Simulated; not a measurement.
# Random fluorite-type alloy of CaF2 and CdF2 (96 atoms): cost and accuracy of settings, part 3 of 3

Aim: see how far forces, energy, pressure and gap of random fluorite-type alloy of CaF2 and CdF2 (96 atoms) move when the settings change, and what each change costs. A setting counts as converged where the r.m.s. difference of forces stays under 1 % of the r.m.s. force.

Kohn-Sham DFT, PBE, PAW (set soft_2), plane waves.

The cell: 24 Cd, 64 F and 8 Ca. The host structure and its lattice constant were typed by rule, without a check against the phase diagram. The Brillouin zone is sampled at Γ only, in a cell whose shortest periodic width is 11 Å.

So far. Step 7 (Spin polarised): Forces differ from the reference by 0.011 meV/Å r.m.s., 0.0012 % of their size. It took 56 s and 15 cycles; the reference's time can't be set against it, since the two runs asked for unlike analyses. The run ended on the unpolarised solution; from a start without moments that doesn't show that none is preferred.

## (10) The reference in detail

The comparisons rest on this run, so its electronic structure is set out here.

Length of the force by element:

```csv
element,coordination,atoms,mean length of the force (eV/Å),spread,least,most
Ca,all,8,1.95,1.05,0.895,4.40
Cd,all,24,1.39,0.561,0.305,2.47
F,all,64,1.16,0.707,0.213,4.03
```

Löwdin charges by element (they lack the spilled electrons, 0.052 e an atom on average):

```csv
element,coordination,atoms,mean charge (e),spread,least,most
Ca,all,8,1.73,0.0023,1.73,1.74
Cd,all,24,1.55,0.0069,1.54,1.57
F,all,64,-0.721,0.0117,-0.746,-0.701
```

Charge against the make-up of the first shell:

```csv
Cd neighbours of F,atoms,mean charge (e)
1,1,-0.743
2,13,-0.737
3,35,-0.722
4,15,-0.705
```

Density of states as counts of states in windows of 1 eV (from the Fermi level), total and the larger projections:

```csv
from (eV),to (eV),total,F p,Cd d,Cd s
-18,-17,0.8,0.0,0.0,0.0
-17,-9,0.0,0.0,0.0,0.0
-9,-8,2.9,0.7,2.2,0.0
-8,-7,105.4,21.0,83.5,0.5
-7,-6,124.7,14.8,108.6,0.7
-6,-5,49.7,31.4,12.9,4.5
-5,-4,91.0,77.9,8.5,2.1
-4,-3,116.4,103.4,9.8,0.5
-3,-2,112.3,100.2,10.9,0.1
-2,-1,21.4,18.8,2.5,0.0
-1,1,0.0,0.0,0.0,0.0
1,2,2.0,0.1,0.0,1.3
2,3,2.0,0.3,0.0,1.4
3,4,9.9,1.7,0.0,6.7
4,5,18.0,3.3,0.0,12.7
```

Between -26 and -18 eV lie 175 more states.

The stored curve holds about 800 of the 1008 electrons; the rest, give or take the few that broadening carries across the Fermi level, lie in deeper levels below its range.

The levels nearest the highest filled one (over half full), pooled over k-points and spins:

```csv
level less the highest filled one (eV),occupation
-0.508,2
-0.492,2
-0.402,2
-0.349,2
-0.232,2
0,2
2.73,0
4.24,0
4.40,0
4.60,0
4.66,0
5.03,0
```

Valence density in the ac plane at fractional y = 0.003, with atoms of Cd and Ca within 0.2 Å of it. It is the smooth field of the valence electrons, not physical close to the nuclei.

Values in e/Å³, 13 rows by 16 columns, each cell a mean:
```
 8  1  0  0  0  0  0  6  7  1  0  0  0  0  0  6
 0  0  0  0  0  0  0  0  0  0  0  0  0  0  0  0
 0  0  0  2  3  0  0  0  0  0  0  5  7  1  0  0
 0  0  0  3  4  1  0  0  0  0  0  9 11  1  0  0
 0  0  0  0  0  0  0  0  0  0  0  0  0  0  0  0
 4  1  0  0  0  0  0  3  4  0  0  0  0  0  0  2
15  2  0  0  0  0  1 10 13  1  0  0  0  0  0  8
 2  0  0  0  0  0  0  1  1  0  0  0  0  0  0  1
 0  0  0  0  1  0  0  0  0  0  0  1  1  0  0  0
 0  0  0  3  5  1  0  0  0  0  1 11 12  1  0  0
 0  0  0  1  2  0  0  0  0  0  0  4  5  0  0  0
 0  0  0  0  0  0  0  0  0  0  0  0  0  0  0  0
10  1  0  0  0  0  0  8 11  1  0  0  0  0  0  7
```
Columns run along a (10.8 Å), rows up along c (10.8 Å). Atoms in or near the plane, at fractional coordinates: Cd at (0.00, 0.99), Ca at (0.25, 0.24), Cd at (0.01, 0.50), Ca at (0.25, 0.76), Cd at (0.50, 0.00), Cd at (0.74, 0.24), Cd at (0.50, 0.50), Cd at (0.75, 0.75).

Electrostatic potential energy in the ac plane at fractional y = 0.003, with atoms of Cd and Ca within 0.2 Å of it. With pseudopotentials it is smooth inside the atoms' cores, unlike the true potential.

Ten even steps from '_' (-24 eV) to '@' (13 eV), each cell a mean:
```
__::==%%@@@@@@@@@@@@@@%%++::..__::==%%@@@@@@@@@@@@@@%%**::..
--==##%%@@@@@@@@@@@@@@@@##++----==##@@@@@@@@@@@@@@@@@@%%++--
##%%@@@@@@@@@@%%%%@@@@@@@@%%####%%@@@@@@@@@@@@@@@@@@@@@@%%##
@@@@@@@@@@%%**++**##%%@@@@@@@@@@@@@@@@@@%%##****%%@@@@@@@@@@
@@@@@@@@%%**..____--##%%@@@@@@@@@@@@@@%%++--::::==##@@@@@@@@
@@@@@@@@##--________**%%@@@@@@@@@@@@@@##--..____::**%%@@@@@@
@@@@@@@@%%++______::##%%@@@@@@@@@@@@@@##==::__..--**%%@@@@@@
@@@@@@@@@@%%++====##%%@@@@@@@@@@@@@@@@%%##==--==**%%@@@@@@@@
@@@@@@@@@@@@%%%%%%@@@@@@@@@@@@@@@@@@@@@@@@%%##%%@@@@@@@@@@@@
**##%%@@@@@@@@@@@@@@@@@@%%##****##%%@@@@@@@@@@@@@@@@@@@@%%**
::--++%%@@@@@@@@@@@@@@@@##--::::--**%%@@@@@@@@@@@@@@@@%%++::
__..--##@@@@@@@@@@@@@@%%++::____..==%%@@@@@@@@@@@@@@@@**--..
..::==##@@@@@@@@@@@@@@%%**--....::++%%@@@@@@@@@@@@@@@@##--..
--==**%%@@@@@@@@@@@@@@@@%%**====++##@@@@@@@@@@@@@@@@@@%%**==
%%%%@@@@@@@@@@@@@@@@@@@@@@@@%%%%%%@@@@@@@@@@@@@@@@@@@@@@@@%%
@@@@@@@@@@%%######%%@@@@@@@@@@@@@@@@@@@@%%######%%@@@@@@@@@@
@@@@@@@@%%##--....==##@@@@@@@@@@@@@@@@%%**--::--++%%@@@@@@@@
@@@@@@@@%%==______..**%%@@@@@@@@@@@@@@##--..__..--**@@@@@@@@
@@@@@@@@%%==______..**%%@@@@@@@@@@@@@@##--..__..--##@@@@@@@@
@@@@@@@@@@##==::::++%%@@@@@@@@@@@@@@@@%%**------++%%@@@@@@@@
@@@@@@@@@@@@%%####%%@@@@@@@@@@@@@@@@@@@@%%######%%@@@@@@@@@@
####@@@@@@@@@@@@@@@@@@@@%%##****##%%@@@@@@@@@@@@@@@@@@@@%%##
::==**%%@@@@@@@@@@@@@@%%##==::::--**%%@@@@@@@@@@@@@@@@##==--
__::==%%@@@@@@@@@@@@@@%%++::____..==##@@@@@@@@@@@@@@%%**::..
```
Columns run along a (10.8 Å; values clipped at the 3rd and 97th percentile), rows up along c (10.8 Å). Atoms in or near the plane, at fractional coordinates: Cd at (0.00, 0.99), Ca at (0.25, 0.24), Cd at (0.01, 0.50), Ca at (0.25, 0.76), Cd at (0.50, 0.00), Cd at (0.74, 0.24), Cd at (0.50, 0.50), Cd at (0.75, 0.75).

Mean Löwdin charges: Ca +1.73, Cd +1.55, F -0.72 e (they miss 0.49 % of the electrons, so they add up to more than the cell's charge). The charge on F changes by +0.015 e for each Cd neighbour that takes the place of another kind, on average. The largest share in the top eV of filled states is F p (90 % of the projected weight), and in the lowest eV of empty states Cd s (66 % of the projected weight).

## (11) Local order

Bonds and neighbours are counted at the geometry of the runs.

Density 5.56 g/cm³, 13.18 Å³ an atom.

Pair distribution functions g(r), in bins of 0.2 Å:

```csv
r (Å),total,F-F,F-Cd,F-Ca,Cd-Cd,Cd-Ca,Ca-Ca
1.90,0.03,0.00,0.00,0.27,0.00,0.00,0.00
2.10,0.74,0.00,1.73,1.51,0.00,0.00,0.00
2.30,2.87,0.09,6.58,5.72,0.00,0.00,0.00
2.50,2.00,1.36,3.13,3.19,0.00,0.00,0.00
2.70,1.68,3.50,0.14,0.70,0.00,0.00,0.00
2.90,0.66,1.48,0.00,0.00,0.00,0.00,0.00
3.10,0.01,0.03,0.00,0.00,0.00,0.00,0.00
3.30,0.00,0.00,0.00,0.00,0.00,0.00,0.00
3.50,0.16,0.31,0.00,0.00,0.00,0.20,1.23
3.70,1.73,2.61,0.00,0.00,5.16,5.72,1.17
3.90,2.06,2.88,0.00,0.00,6.96,7.47,5.29
4.10,0.38,0.66,0.06,0.06,0.32,0.96,0.95
4.30,1.06,0.03,2.24,2.68,0.00,0.00,0.00
4.50,2.77,0.77,5.64,5.03,0.00,0.00,0.00
4.70,1.38,1.62,1.42,1.67,0.00,0.00,0.00
4.90,0.20,0.43,0.04,0.00,0.00,0.00,0.00
5.10,0.09,0.18,0.00,0.00,0.13,0.10,0.00
5.30,0.44,0.62,0.00,0.00,1.35,1.67,1.12
5.50,0.49,0.69,0.04,0.07,1.40,1.74,1.03
5.70,0.67,0.32,1.13,1.17,0.22,0.08,0.00
5.90,2.24,1.74,3.32,3.23,0.00,0.00,0.00
6.10,1.57,2.60,0.92,0.96,0.00,0.00,0.00
6.30,0.43,0.89,0.03,0.02,0.09,0.19,1.18
6.50,1.08,1.61,0.00,0.00,3.57,2.79,2.94
6.70,1.52,2.06,0.17,0.26,4.75,4.35,5.96
6.90,1.15,0.39,2.09,1.96,0.45,0.56,0.68
7.10,1.09,0.00,2.50,2.25,0.00,0.00,0.00
7.30,0.21,0.05,0.34,0.63,0.03,0.10,0.00
```

Bonds by pair of elements; cutoffs follow the first minimum of g(r), held within bounds set by covalent radii, and pairs that aren't listed don't count as bonded:

```csv
pair A-B,cutoff (Å),bonds,mean length (Å),spread (Å),shortest (Å),B about A,A about B
F-Cd,2.91,192,2.34,0.121,2.04,3,8
F-Ca,3.08,64,2.37,0.151,1.92,1,8
```

How many atoms have how many bonded neighbours:

```csv
element,mean,4,8
Ca,8,0,8
Cd,8,0,24
F,4,64,0
```

For some of the pairs, g(r) has its first main peak near 2.69 Å (F-F), 2.33 Å (F-Cd), 2.33 Å (F-Ca), 3.82 Å (Cd-Cd), 3.82 Å (Cd-Ca) and 3.82 Å (Ca-Ca). By these cutoffs all Ca atoms have 8, all Cd atoms have 8 and all F atoms have 4 bonded neighbours.

The surroundings of Ca28, which bears the longest force, nearest first, numbered as they follow in the input and with coordinates relative to it.

```csv
atom,x,y,z,distance (Å),bonds,Löwdin charge (e),Fx,Fy,Fz (eV/Å)
Ca28,0.00,0.00,0.00,0.00,8,1.74,-2.92,1.94,-2.66
F36,1.14,-1.01,1.17,1.92,4,-0.73,2.06,-2.74,2.12
F29,1.22,1.42,1.04,2.15,4,-0.75,0.30,0.87,0.69
F80,-1.49,-1.16,1.28,2.28,4,-0.73,0.89,-1.10,-0.65
F26,1.35,-1.24,-1.48,2.36,4,-0.72,-0.69,0.63,-0.44
F75,-1.56,1.30,1.25,2.38,4,-0.72,1.54,1.59,-1.08
F78,-1.55,-1.29,-1.39,2.45,4,-0.72,0.54,0.09,-0.57
F33,1.24,1.60,-1.59,2.58,4,-0.73,0.32,-0.82,0.09
F83,-1.45,1.48,-1.63,2.64,4,-0.71,-0.50,-0.19,0.53
Cd31,2.54,-2.56,-0.16,3.61,8,1.56,0.52,-0.71,0.64
Cd46,2.64,0.15,2.52,3.66,8,1.56,-0.65,-0.13,0.79
Cd37,-0.07,-2.69,2.49,3.67,8,1.55,0.06,0.85,0.52
Cd94,-2.76,0.10,2.48,3.71,8,1.57,-0.60,-0.23,1.30
```

The column of bonds counts only the pairs F-Cd within 2.91 Å, F-Ca within 3.08 Å; other neighbours, such as metal atoms beside each other in a compound, aren't counted, and periodic images can show an atom twice.

## (12) Outcome

```
free energy per atom                             : -2754.5954 eV/atom
density                                          : 5.556 g/cm³
pressure                                         : 7.813 GPa
r.m.s. force component                           : 0.8569 eV/Å
gap (highest filled to lowest empty level) : 2.733 eV
wall time of the 7 DFT runs                      : 6.2 min
```

Tightening the reference moves its forces by 0.070 % with a cutoff of 600 eV and 0.001 % with the preset high at the same cutoff, within the tolerance. No finished run tests a denser k-mesh on its own, so convergence there is open. Of the other numerical variants, cutoff 350 eV (0.85 %) stays within 1 % of the reference. Among the changes of functional, dispersion, potentials or spin set against this reference that can be judged, r2SCAN+rVV10 (500 eV) moves the forces most, by 44 meV/Å r.m.s. (5.2 %). Left aside here: spin polarised (0.011 meV/Å).

Between filled and empty levels lie 2.73 eV at Γ alone; the mesh holds the band edges only if they fold onto it, so the gap at this level can be narrower or closed, while semilocal functionals tend to narrow gaps against experiment. With the cutoffs above, all Ca atoms have 8, all Cd atoms have 8 and all F atoms have 4 bonded neighbours.

Caveats: The geometry was built by rule, was displaced at random and isn't relaxed at this level: its force components are 0.86 eV/Å r.m.s. The pressure of 7.8 GPa belongs to a cell and atoms that aren't relaxed at this level.

Measured cost of this study's runs, whether or not they are used above (CaCd3F8, 96 atoms, k-mesh 1×1×1), all on 4 threads of Arm Neoverse V2, shared host:

| run | level | cutoff | runs | wall time |
| --- | --- | --- | --- | --- |
| SCF and DOS | PBE | 420 eV | 2 | 36 to 37 s each |
| SCF and DOS | PBE | 600 eV | 1 | 52 s |
| SCF and DOS | r2SCAN+rVV10 | 500 eV | 1 | 2.2 min |
| SCF and DOS | RPBE | 420 eV | 1 | 34 s |
| SCF and DOS | PBE, spin-polarised | 420 eV | 1 | 56 s |
| SCF and DOS | PBE | 350 eV | 1 | 27 s |
| SCF (altered settings) | PBE | 420 eV | 1 | 18 s |

[Logs are printed without paths, hosts, clocks, repeated set-up lines and the standing remarks that a program may print on its own settings, such as how far it seeks lower states.]

[Hosts, paths, dates, database ids (printed as entryN), source tags and the programs' standing remarks are cut or masked in the printed files.]
